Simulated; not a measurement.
# Al20Au7 (Au on 26 % of the Al sites, one arrangement): core-level shifts

Aim: core-level shifts of both metals in Al20Au7 (Au on 26 % of the Al sites, one arrangement), site by site. Spin–orbit coupling is left out of the bands throughout.

Method: DFT, PBEsol, plane-wave PAW, default files, scalar-relativistic.

### 1. Starting point

The cell holds 27 atoms: 7 Au and 20 Al. Cell: a = 8.635 Å, b = 8.635 Å, c = 8.635 Å, α = 60.0°, β = 60.0°, γ = 60.0°. It derives from Al and Au. How the cell was made: random alloy; site: Al; solute: Au; fraction 0.2593; sites picked by the rule 'random', which a small cell need not show; lattice typed at the start.

### 2. Relaxation

Atoms near a foreign or missing neighbour move off the ideal sites, so they are relaxed first.

input.yaml reads:

```yaml
crystal:
  lattice:
    - [0.0, 6.1059998121, 6.1059998121]
    - [6.1059998121, 0.0, 6.1059998121]
    - [6.1059998121, 6.1059998121, 0.0]
  atoms:
    - { symbol: Au, position: [0.0, 0.0, 0.0] }
    - { symbol: Al, position: [0.0, 0.0, 0.3333333333] }
    - { symbol: Al, position: [0.0, 0.0, 0.6666666667] }
    - { symbol: Al, position: [0.0, 0.3333333333, 0.0] }
    - { symbol: Al, position: [0.0, 0.3333333333, 0.3333333333] }
    - { symbol: Al, position: [0.0, 0.3333333333, 0.6666666667] }
    - { symbol: Al, position: [0.0, 0.6666666667, 0.0] }
    - { symbol: Au, position: [0.0, 0.6666666667, 0.3333333333] }
    - { symbol: Al, position: [0.0, 0.6666666667, 0.6666666667] }
    - { symbol: Al, position: [0.3333333333, 0.0, 0.0] }
    - { symbol: Al, position: [0.3333333333, 0.0, 0.3333333333] }
    - { symbol: Au, position: [0.3333333333, 0.0, 0.6666666667] }
    - { symbol: Au, position: [0.3333333333, 0.3333333333, 0.0] }
    - { symbol: Au, position: [0.3333333333, 0.3333333333, 0.3333333333] }
    - { symbol: Al, position: [0.3333333333, 0.3333333333, 0.6666666667] }
    - { symbol: Al, position: [0.3333333333, 0.6666666667, 0.0] }
    - { symbol: Al, position: [0.3333333333, 0.6666666667, 0.3333333333] }
    - { symbol: Al, position: [0.3333333333, 0.6666666667, 0.6666666667] }
    - { symbol: Al, position: [0.6666666667, 0.0, 0.0] }
    - { symbol: Au, position: [0.6666666667, 0.0, 0.3333333333] }
    - { symbol: Al, position: [0.6666666667, 0.0, 0.6666666667] }
    - { symbol: Au, position: [0.6666666667, 0.3333333333, 0.0] }
    - { symbol: Al, position: [0.6666666667, 0.3333333333, 0.3333333333] }
    - { symbol: Al, position: [0.6666666667, 0.3333333333, 0.6666666667] }
    - { symbol: Al, position: [0.6666666667, 0.6666666667, 0.0] }
    - { symbol: Al, position: [0.6666666667, 0.6666666667, 0.3333333333] }
    - { symbol: Al, position: [0.6666666667, 0.6666666667, 0.6666666667] }
kpoints:
  mp_grid: { grid: [4, 4, 4] }
scf:
  occupations: { method: fermi_dirac, width: 0.08 }
  n_extra_bands: 27
hamiltonian:
  xc: pbesol
  pseudopotentials: { kind: paw }
output:
  forces: true
relax:
  f_tol: 0.04
  max_steps: 35
  cell: {}
```

Command:

```bash
> dft run input.yaml --threads 4 --pin off --max-ram 14336MiB --backend cpu --events-out ev --progress --plain --runs-dir out
```

Numbers of over 12 decimals in the logs are rounded to 6 here.

The program printed:

```text
scf.n_extra_bands = 27 over 97 filled bands (N_el = 193.0): the run solves 124 bands
Engine: dft, x86_64-unknown-linux-gnu
Pseudopotentials: kind: paw
Pseudopotential: Au, paw, valence charge 19, recommended cutoff 420 eV (normal), Au.paw
Pseudopotential: Al, paw, valence charge 3, recommended cutoff 420 eV (normal), Al.paw
Functional definition: PBEsol
  exchange = pbesol_x
  correlation = pbesol_c
Crystal: 27 atoms, lattice volume = 455.303 Å³
Basis set: ecut = 420 eV, 8873 PW (Γ), exchange–correlation on 120×120×120 points (8 copies of the dense FFT grid, shifted against one another)
Bands: 124, of which v1, the nominal top of the filled ones, is band 97 counted from 1 (96 counted from 0)
Symmetry: 1 space group operations
Space group: P1 (ITA 1), of the structure as read, at distance tolerance 7.7e-5 Å
k-points: 36 of 64 (time reversal used)
Non-local potential: Au, projectors of the file, l = 0: 3, l = 1: 2, l = 2: 2, l = 3: 1
Non-local potential: Al, projectors of the file, l = 0: 2, l = 1: 2, l = 2: 1
PAW form: soft (Blöchl's): semilocal exchange-correlation on the pseudo side does not see the compensation charge
PAW frozen core: Au, regenerated for the run's functional, and the local potential with it (the file was generated under x = pbe(κ = 0.804, μ = 0.219515), c = pbe(β = 0.066725))
PAW frozen core: Al, regenerated for the run's functional, and the local potential with it (the file was generated under x = pbe(κ = 0.804, μ = 0.219515), c = pbe(β = 0.066725))
PAW one-centre angular grid: Au, 590 points (default); XC on 64 Gauss nodes
PAW one-centre angular grid: Al, 110 points (default); XC on 64 Gauss nodes
Initial density: superposition of atomic densities (neutral atoms: chi_scale 0, normalization atom), corrected by the library's trained network
Initial wavefunctions: pseudopotential atomic-orbital guess
Functional: x = pbesol(κ = 0.804, μ = 0.123457), c = pbesol(β = 0.046)
SCF iter   1: F=—  HF=-101544.112677 eV  |F-HF|=—  |Δ(HF+E_count)|=         —  Δρ=2.68e-3  dr2=1.02e-1  ethr=1.77e-3  ⟨swp⟩=6.7  Hψ=18388  notcnv=0  defer=163
preconditioner: auto → Kerker (q_TF=auto, 2.365 Å⁻¹)  [metal: Δε(μ)=0.012 eV  Ē_g=7.355 eV  σ=0.080 eV  W_gap=0.04  n_scr=112 (ndim 8)  ℏωp=20.4 eV  f_vac=0.000  D(μ)=11.18/eV (n_scr^D=64)]
SCF iter   2: F=—  HF=-101544.114627 eV  |F-HF|=—  |Δ(HF+E_count)|=   1.95e-3  Δρ=1.89e-3  dr2=5.45e-2  ethr=5.26e-5  ⟨swp⟩=1.2  Hψ=5155  notcnv=0  defer=196
SCF iter   3: F=—  HF=-101544.104063 eV  |F-HF|=—  |Δ(HF+E_count)|=   1.06e-2  Δρ=6.43e-4  dr2=4.57e-3  ethr=2.83e-5  ⟨swp⟩=3.0  Hψ=6734  notcnv=0  defer=196
SCF iter   4: F=—  HF=-101544.103316 eV  |F-HF|=—  |Δ(HF+E_count)|=   7.47e-4  Δρ=2.77e-4  dr2=2.44e-4  ethr=2.37e-6  ⟨swp⟩=2.3  Hψ=6173  notcnv=0  defer=196
SCF iter   5: F=—  HF=-101544.103273 eV  |F-HF|=—  |Δ(HF+E_count)|=   4.24e-5  Δρ=5.71e-5  dr2=3.13e-5  ethr=1.26e-7  ⟨swp⟩=2.0  Hψ=6438  notcnv=0  defer=196
SCF iter   6: F=—  HF=-101544.104022 eV  |F-HF|=—  |Δ(HF+E_count)|=   7.49e-4  Δρ=1.99e-5  dr2=3.49e-6  ethr=1.62e-8  ⟨swp⟩=2.8  Hψ=7324  notcnv=0  defer=196
SCF iter   7: F=—  HF=-101544.104022 eV  |F-HF|=—  |Δ(HF+E_count)|=   6.32e-7  Δρ=8.10e-6  dr2=4.57e-7  ethr=1.81e-9  ⟨swp⟩=2.7  Hψ=7410  notcnv=0  defer=196
SCF iter   8: F=-101544.104022 eV  HF=-101544.104022 eV  |F-HF|=1.43e-8  |Δ(HF+E_count)|=   1.29e-7  Δρ=1.22e-6  dr2=1.88e-8  ethr=5.18e-11  ⟨swp⟩=4.0  Hψ=13610  notcnv=0
SCF 1 converged in 8 iterations: F = -101544.104022 eV  dr2 = 1.88e-8
  greatest PAW one-centre occupation: 1.001 electrons in one spin orbital (limit 2), on the Au atom at site 12 (counted from 0), in its partial waves of l = 0
relax step   1: F+E_penalty+E_count = -101544.10402171 eV  Δ(F+E_penalty+E_count) = +0.000e0 eV  max|allowed force component| = 1.012e0 eV/Å  Δτ_max = 0.0000 Å  P = -4.210 GPa  Ω = 455.303 Å³  (8 SCF iters, dr2 threshold 1.00e-7 eV, accepted)
Crystal: 27 atoms, lattice volume = 423.453 Å³
Basis set: ecut = 420 eV, 8263 PW (Γ), exchange–correlation on 120×120×120 points (8 copies of the dense FFT grid, shifted against one another)
Initial density: handed on by an earlier stage of this run
Initial wavefunctions: those handed on with the density
iter 1 solved again at ethr=1.86e-3 eV; its pass at ethr=3.10e-3 eV (dr2=3.59e0 eV) is discarded
SCF iter   1: F=—  HF=-101545.544677 eV  |F-HF|=—  |Δ(HF+E_count)|=         —  Δρ=1.89e-2  dr2=3.59e0  ethr=1.86e-3  ⟨swp⟩=3.9  Hψ=22870  notcnv=0
preconditioner: auto → Kerker (q_TF=auto, 2.393 Å⁻¹)  [metal: Δε(μ)=0.024 eV  Ē_g=7.647 eV  σ=0.080 eV  W_gap=0.07  n_scr=112 (ndim 8)  ℏωp=21.1 eV  f_vac=0.000  D(μ)=7.87/eV (n_scr^D=56)]
SCF iter   2: F=—  HF=-101544.962520 eV  |F-HF|=—  |Δ(HF+E_count)|=   5.82e-1  Δρ=8.09e-3  dr2=6.35e-1  ethr=1.86e-3  ⟨swp⟩=2.3  Hψ=5884  notcnv=0  defer=43
SCF iter   3: F=—  HF=-101544.847729 eV  |F-HF|=—  |Δ(HF+E_count)|=   1.15e-1  Δρ=2.62e-3  dr2=8.90e-2  ethr=3.29e-4  ⟨swp⟩=1.3  Hψ=5315  notcnv=0  defer=67
SCF iter   4: F=—  HF=-101544.832819 eV  |F-HF|=—  |Δ(HF+E_count)|=   1.49e-2  Δρ=5.45e-4  dr2=2.69e-3  ethr=4.61e-5  ⟨swp⟩=2.8  Hψ=7681  notcnv=0  defer=67
SCF iter   5: F=—  HF=-101544.832749 eV  |F-HF|=—  |Δ(HF+E_count)|=   7.05e-5  Δρ=2.17e-4  dr2=3.22e-4  ethr=1.39e-6  ⟨swp⟩=2.0  Hψ=6346  notcnv=0  defer=117
SCF iter   6: F=—  HF=-101544.832690 eV  |F-HF|=—  |Δ(HF+E_count)|=   5.87e-5  Δρ=6.18e-5  dr2=2.64e-5  ethr=1.67e-7  ⟨swp⟩=2.0  Hψ=7386  notcnv=0  defer=181
SCF iter   7: F=-101544.832685 eV  HF=-101544.832686 eV  |F-HF|=8.85e-7  |Δ(HF+E_count)|=   4.23e-6  Δρ=1.32e-5  dr2=1.27e-6  ethr=1.40e-9  ⟨swp⟩=4.0  Hψ=14022  notcnv=0
SCF 2 converged in 7 iterations: F = -101544.832685 eV  dr2 = 1.27e-6
relax step   2: F+E_penalty+E_count = -101544.83268507 eV  Δ(F+E_penalty+E_count) = -7.287e-1 eV  max|allowed force component| = 4.381e-1 eV/Å  Δτ_max = 0.1965 Å  P = +3.487 GPa  Ω = 423.453 Å³  energy of the carried Pulay correction = +1.209e-2 eV  (7 SCF iters, dr2 threshold 2.70e-6 eV, accepted)
Crystal: 27 atoms, lattice volume = 435.048 Å³
Basis set: ecut = 420 eV, 8479 PW (Γ), exchange–correlation on 120×120×120 points (8 copies of the dense FFT grid, shifted against one another)
iter 1 solved again at ethr=3.98e-4 eV; its pass at ethr=3.10e-3 eV (dr2=7.68e-1 eV) is discarded
SCF iter   1: F=—  HF=-101545.347973 eV  |F-HF|=—  |Δ(HF+E_count)|=         —  Δρ=8.00e-3  dr2=7.83e-1  ethr=3.98e-4  ⟨swp⟩=5.4  Hψ=19811  notcnv=0  defer=5
preconditioner: auto → Kerker (q_TF=auto, 2.383 Å⁻¹)  [metal: Δε(μ)=0.013 eV  Ē_g=7.777 eV  σ=0.080 eV  W_gap=0.04  n_scr=112 (ndim 8)  ℏωp=20.8 eV  f_vac=0.000  D(μ)=7.85/eV (n_scr^D=56)]
[...]
relax step   8: F+E_penalty+E_count = -101545.40100296 eV  Δ(F+E_penalty+E_count) = -2.040e-4 eV  max|allowed force component| = 3.211e-3 eV/Å  Δτ_max = 0.0064 Å  P = -0.005 GPa  Ω = 443.253 Å³  energy of the carried Pulay correction = +4.472e-3 eV  (6 SCF iters, dr2 threshold 8.60e-9 eV, accepted)
relax step   9: F+E_penalty+E_count = -101545.40435801 eV  Δ(F+E_penalty+E_count) = -3.355e-3 eV  max|allowed force component| = 3.101e-3 eV/Å  Δτ_max = 0.0000 Å  P = -0.003 GPa  Ω = 443.253 Å³  stress off target by 5.06e-2 GPa  SCF on the basis re-selected at this cell (its energy is not comparable with the rows above)  (5 SCF iters)
relax step  10: F+E_penalty+E_count = -101545.40448452 eV  Δ(F+E_penalty+E_count) = -1.265e-4 eV  max|allowed force component| = 2.164e-3 eV/Å  Δτ_max = 0.0025 Å  P = +0.005 GPa  Ω = 443.372 Å³  energy of the carried Pulay correction = -2.157e-5 eV  (6 SCF iters, dr2 threshold 6.40e-9 eV, accepted)
iter 1 solved again at ethr=3.55e-7 eV; its pass at ethr=3.10e-3 eV (dr2=6.84e-4 eV) is discarded
SCF iter   1: F=—  HF=-101545.404453 eV  |F-HF|=—  |Δ(HF+E_count)|=         —  Δρ=3.81e-5  dr2=1.38e-7  ethr=3.55e-7  ⟨swp⟩=3.1  Hψ=30094  notcnv=0
eigensolver tolerance schedule: the retry pair's looser diagonalisation over-reported the residual by 4966.92 of it (diagonalisation noise at 1.32 of the residual, at the tolerance the schedule requests for it); recorded, not acted on — ethr = c·dr2/N_el stays at c = 1.0e-1
preconditioner: auto → Kerker (q_TF=auto, 2.375 Å⁻¹)  [metal: Δε(μ)=0.015 eV  Ē_g=7.640 eV  σ=0.080 eV  W_gap=0.05  n_scr=94 (ndim 8)  ℏωp=20.6 eV  f_vac=0.000  D(μ)=6.75/eV (n_scr^D=28)]
SCF iter   2: F=—  HF=-101545.404500 eV  |F-HF|=—  |Δ(HF+E_count)|=   4.67e-5  Δρ=1.93e-5  dr2=3.74e-8  ethr=7.14e-11  ⟨swp⟩=3.2  Hψ=9047  notcnv=0
SCF iter   3: F=—  HF=-101545.404499 eV  |F-HF|=—  |Δ(HF+E_count)|=   9.02e-7  Δρ=1.13e-6  dr2=3.92e-9  ethr=1.94e-11  ⟨swp⟩=2.0  Hψ=6624  notcnv=0
SCF iter   4: F=-101545.404499 eV  HF=-101545.404499 eV  |F-HF|=2.04e-10  |Δ(HF+E_count)|=   2.20e-9  Δρ=2.21e-7  dr2=2.28e-10  ethr=1.00e-12  ⟨swp⟩=2.3  Hψ=16439  notcnv=0
SCF 11 converged in 4 iterations: F = -101545.404499 eV  dr2 = 2.28e-10
relax step  11: F+E_penalty+E_count = -101545.40449906 eV  Δ(F+E_penalty+E_count) = -1.454e-5 eV  max|allowed force component| = 2.169e-3 eV/Å  Δτ_max = 0.0000 Å  P = +0.005 GPa  Ω = 443.372 Å³  stress off target by 1.77e-2 GPa  SCF on the basis re-selected at this cell (its energy is not comparable with the rows above)  (4 SCF iters)
basis re-selected at this cell: Δ(F+E_penalty+E_count) = -1.454e-5 eV, ΔP = +0.000 GPa vs the last step (what re-selecting the basis moved, of the pressure what is left beyond the Pulay correction that the steps carried, after the strain that the cell walked since its last selection, with what the two solves' SCF thresholds leave and, on support functions, any second-order correction that the steps lacked; it is no m [...]
SCF converged after 4 iterations
Free energy (F): -101545.404499 eV
Harris-Foulkes:  -101545.404499 eV  (|F-HF|=2.04e-10)
Internal energy: -101545.258744 eV  (E = F + TS)
E sigma→0 (E₀):  -101545.331622 eV
Entropy (-TS):   -0.145755 eV (-5.398 meV/atom)
Fermi energy:    11.763018 eV
--- Per-component energies (eV) ---
  E_band       = -2372.920931
  E_kinetic    = 4695.984592
  E_local      = -24840.430922  (includes V_loc(G=0)·N_el)
  E_nonlocal   = 727.990732
  E_hartree    = 11084.520838
  E_xc         = -2384.900512
  E_vxc        = -2520.056858  (∫ρ·V_xc dr)
  E_paw        = -76044.484358  (= ΣΔE_a)
  E_vpaw       = -2605.462002  (= ΣTr[D̂ρ^β])
  E_aug_tail   = 0.009520  (compensation charges beyond the density's cutoff)
  E_ewald      = -14786.497770
  E_core_change = 2.549134  (= ΣΔE_core)
  E_smearing   = -0.145755  (= −TS)
  E_closure    = 0.000000  (closes the sum)
  Σ components = -101545.404499   (vs F -101545.404499, Δ=0.00e0)
--- Forces (eV/Å), atoms counted from 1 ---
  atom   1  Au    -0.00086771    -0.00034469    -0.00127249
  atom   2  Al     0.00012062     0.00022669     0.00054336
  atom   3  Al    -0.00132043    -0.00073510     0.00012279
  atom   4  Al    -0.00044400     0.00041523     0.00019113
  atom   5  Al    -0.00130664    -0.00000341     0.00124942
  atom   6  Al     0.00034263     0.00047921     0.00048194
  atom   7  Al    -0.00032690     0.00030192    -0.00216846
  atom   8  Au     0.00070684    -0.00098364     0.00066407
  atom   9  Al    -0.00049396    -0.00072529     0.00022385
  atom  10  Al     0.00088983     0.00007061     0.00080455
  atom  11  Al    -0.00062177    -0.00069941     0.00042432
  atom  12  Au    -0.00009384    -0.00057333     0.00098661
  atom  13  Au    -0.00001432     0.00075983    -0.00051709
  atom  14  Au     0.00054987     0.00021334    -0.00034373
  atom  15  Al     0.00120967     0.00129272    -0.00080755
  atom  16  Al    -0.00039923    -0.00005094    -0.00009480
  atom  17  Al     0.00035067    -0.00040385     0.00085545
  atom  18  Al    -0.00023163     0.00067894     0.00011705
  atom  19  Al     0.00052395    -0.00086275    -0.00125674
  atom  20  Au     0.00025497     0.00187066    -0.00041190
  atom  21  Al     0.00046265     0.00032282    -0.00003609
  atom  22  Au    -0.00044198    -0.00064648    -0.00065727
  atom  23  Al    -0.00042798    -0.00105411     0.00097861
  atom  24  Al     0.00080396     0.00011679    -0.00046948
  atom  25  Al     0.00015279     0.00086046    -0.00011254
  atom  26  Al     0.00004161    -0.00008029     0.00042066
  atom  27  Al     0.00058158    -0.00044472     0.00008623
  max |Σ_I F_I| component: 1.93e-6 eV/Å
--- Stress (GPa, compression-positive) ---
        0.004011      -0.010003      -0.011257
       -0.010003       0.002636      -0.007254
       -0.011257      -0.007254       0.008270
  P = ⅓ Tr σ = 0.0050 GPa (0.050 kbar)
--- Relaxed structure (9 steps of the walk, 9 accepted, 2 SCFs on fresh bases) ---
  F+E_penalty+E_count = -101545.40449906 eV   max|allowed force component| = 2.169e-3 eV/Å   (the final SCF, on the basis selected at the relaxed cell)
  cell:  # Å, volume = 443.3717 Å³
    - [-0.562657, 5.852471, 5.840998]
    - [5.796979, -0.480923, 5.759264]
    - [5.810133, 5.783891, -0.494077]
  atoms:
    - { symbol: Au, position: [0.00420772, 0.00945534, -0.010149] }
    - { symbol: Al, position: [-0.00600266, -0.00567402, 0.328323] }
    - { symbol: Al, position: [0.00980731, -0.00173405, 0.664928] }
    - { symbol: Al, position: [0.000256455, 0.337331, -0.00464336] }
    - { symbol: Al, position: [-0.00127526, 0.328225, 0.332903] }
    - { symbol: Al, position: [0.00239419, 0.333618, 0.663815] }
    - { symbol: Al, position: [-0.00243928, 0.675223, 0.010314] }
    - { symbol: Au, position: [-0.014095, 0.653564, 0.356570] }
    - { symbol: Al, position: [-0.00181348, 0.673596, 0.670347] }
    - { symbol: Al, position: [0.333874, -0.010630, 0.00849139] }
    - { symbol: Al, position: [0.333738, 0.010732, 0.339328] }
    - { symbol: Au, position: [0.351751, -0.039808, 0.691017] }
    - { symbol: Au, position: [0.322889, 0.330195, -0.00712825] }
    - { symbol: Au, position: [0.322777, 0.338912, 0.347449] }
    - { symbol: Al, position: [0.337676, 0.314593, 0.668735] }
    - { symbol: Al, position: [0.343591, 0.637539, 0.016806] }
    - { symbol: Al, position: [0.323123, 0.670463, 0.340215] }
    - { symbol: Al, position: [0.330292, 0.657351, 0.670121] }
    - { symbol: Al, position: [0.665380, 0.027967, -6.705706358794972e-5] }
    - { symbol: Au, position: [0.663825, -0.00559967, 0.337291] }
    - { symbol: Al, position: [0.670625, 0.00107871, 0.668117] }
    - { symbol: Au, position: [0.678542, 0.373748, -0.042170] }
    - { symbol: Al, position: [0.660114, 0.331223, 0.315421] }
    - { symbol: Al, position: [0.661334, 0.338252, 0.655261] }
    - { symbol: Al, position: [0.675544, 0.682180, -0.00670828] }
    - { symbol: Al, position: [0.664951, 0.662651, 0.331079] }
    - { symbol: Al, position: [0.668936, 0.675550, 0.654332] }
```

Elapsed: 12 min, on 4 threads of Intel Xeon at 2.50GHz (Skylake/Cascade Lake), shared host; peak memory 2.3 GiB.

The steps of the relaxation:

| step | energy less that of the first step (eV) | largest force component (eV/Å) | pressure (GPa) | volume (Å³) |
| --- | --- | --- | --- | --- |
| 1 | 0.0000 | 1.0118 | -4.21 | 455.30 |
| 2 | -0.7287 | 0.4381 | 3.49 | 423.45 |
| 3 | -1.0859 | 0.2181 | 0.46 | 435.05 |
| 4 | -1.1703 | 0.2346 | 0.93 | 439.23 |
| 5 | -1.2797 | 0.0677 | -0.15 | 443.73 |
| 6 | -1.2908 | 0.0321 | 0.03 | 442.75 |
| 7 | -1.2968 | 0.0139 | -0.03 | 443.27 |
| 8 | -1.2970 | 0.0032 | -0.01 | 443.25 |
| 9* | -1.3003 | 0.0031 | 0.00 | 443.25 |
| 10 | -1.3005 | 0.0022 | 0.00 | 443.37 |
| 11* | -1.3005 | 0.0022 | 0.00 | 443.37 |

Relaxation steps marked * repeat the geometry before them on a plane-wave basis chosen anew for their cell, so energy and pressure can jump there.

| cell as run | before | after | change |
| --- | --- | --- | --- |
| a (Å) | 8.635 | 8.288 | -4.0 % |
| b (Å) | 8.635 | 8.186 | -5.2 % |
| c (Å) | 8.635 | 8.213 | -4.9 % |
| α (°) | 60.00 | 65.34 | +8.9 % |
| β (°) | 60.00 | 65.99 | +10.0 % |
| γ (°) | 60.00 | 66.03 | +10.0 % |
| volume (Å³/atom) | 16.86 | 16.42 | -2.6 % |

The atoms that moved most (Å, as changes of fractional coordinates times the final cell):

| atom | dx | dy | dz | length |
| --- | --- | --- | --- | --- |
| Au22 | -0.017 | -0.194 | 0.323 | 0.377 |
| Au12 | -0.100 | 0.268 | -0.134 | 0.315 |
| Al19 | 0.162 | -0.021 | 0.154 | 0.225 |
| Al16 | -0.077 | 0.171 | -0.116 | 0.221 |
| Au8 | 0.067 | 0.058 | -0.169 | 0.191 |
| Al23 | -0.113 | -0.141 | -0.042 | 0.185 |
| Al25 | 0.046 | 0.006 | 0.145 | 0.152 |
| Al15 | -0.099 | 0.046 | -0.084 | 0.138 |

Final coordinates:

```cif
data_structure
_symmetry_space_group_name_H-M 'P 1'
_symmetry_Int_Tables_number 1
_cell_length_a 8.2877
_cell_length_b 8.1857
_cell_length_c 8.2131
_cell_angle_alpha 65.337
_cell_angle_beta 65.991
_cell_angle_gamma 66.027
_cell_volume 443.37
loop_
_atom_site_label
_atom_site_type_symbol
_atom_site_fract_x
_atom_site_fract_y
_atom_site_fract_z
_atom_site_occupancy
Au1 Au 0.00421 0.00946 0.98985 1
Al2 Al 0.99400 0.99433 0.32832 1
Al3 Al 0.00981 0.99827 0.66493 1
Al4 Al 0.00026 0.33733 0.99536 1
Al5 Al 0.99872 0.32822 0.33290 1
Al6 Al 0.00239 0.33362 0.66381 1
Al7 Al 0.99756 0.67522 0.01031 1
Au8 Au 0.98590 0.65356 0.35657 1
Al9 Al 0.99819 0.67360 0.67035 1
Al10 Al 0.33387 0.98937 0.00849 1
Al11 Al 0.33374 0.01073 0.33933 1
Au12 Au 0.35175 0.96019 0.69102 1
Au13 Au 0.32289 0.33019 0.99287 1
Au14 Au 0.32278 0.33891 0.34745 1
Al15 Al 0.33768 0.31459 0.66873 1
Al16 Al 0.34359 0.63754 0.01681 1
Al17 Al 0.32312 0.67046 0.34022 1
Al18 Al 0.33029 0.65735 0.67012 1
Al19 Al 0.66538 0.02797 0.99993 1
Au20 Au 0.66383 0.99440 0.33729 1
Al21 Al 0.67063 0.00108 0.66812 1
Au22 Au 0.67854 0.37375 0.95783 1
Al23 Al 0.66011 0.33122 0.31542 1
Al24 Al 0.66133 0.33825 0.65526 1
Al25 Al 0.67554 0.68218 0.99329 1
Al26 Al 0.66495 0.66265 0.33108 1
Al27 Al 0.66894 0.67555 0.65433 1
```

This step gave:

| Quantity | Value |
| --- | --- |
| free energy | -101545.4045 eV |
| energy at zero smearing | -101545.3316 eV |
| smearing term TS | 0.1458 eV |
| Fermi energy | 11.76 eV |
| symmetry operations | 1 |
| pressure | 0.004972 GPa |

The relaxation ends with a largest force component of 0.0022 eV/Å and a pressure of 0.00 GPa.

(Part 1 of 3 ends here.)

[Logs are printed without paths, hosts, clocks, repeated set-up lines and the standing remarks that a program may print on its own settings, such as how far it seeks lower states.]

[Hosts, paths, dates, database ids (printed as entryN), source tags and the programs' standing remarks are cut or masked in the printed files.]

[Maps of the electrostatic potential energy from the program leave out the sawtooth potential of an applied field or a dipole correction, so their vacuum need not be flat; work functions include it.]
